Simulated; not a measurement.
# Calculated records

### Pd wire along [111], 13 atoms a period: bands along the axis

The cell holds 13 atoms: 13 Pd. Cell: a = 12.372 Å, b = 11.625 Å, c = 6.354 Å, α = 90.0°, β = 90.0°, γ = 90.0°. Vacuum lies along a and b. The structure's axis is c.

```
method                                                      : DFT PBE, plane waves, PAW; relaxation of a wire's period; PAW set soft_1 (and 1 further level or step)
program                                                     : unnamed code
settings of one run                                         : cutoff 420 eV, 1×1×12 k-mesh, Fermi-Dirac occupations, smearing width 0.05 eV, PAW set soft 1
cost                                                        : 2 runs, 2.3 min in all on 4 threads of Intel Xeon Platinum 8488C (Sapphire Rapids), shared host (the runs of this entry)
notes                                                       : Values taken over the cell’s volume include its vacuum.
cell length, PBE                                            : 6.354 Å
ballistic conductance by band crossings, a lower bound, PBE : 7 G₀
```

Under PBE the cell's length is 6.35 Å, and the bands cross the Fermi level 7 times between Γ and Z, which gives a perfect wire at least 7 G₀ (opposite crossings within one step of the path cancel in such a count). No spin was allowed, though thin wires with open d shells can turn magnetic.

[Logs are printed without paths, hosts, clocks, repeated set-up lines and the standing remarks that a program may print on its own settings, such as how far it seeks lower states.]

[Hosts, paths, dates, database ids (printed as entryN), source tags and the programs' standing remarks are cut or masked in the printed files.]
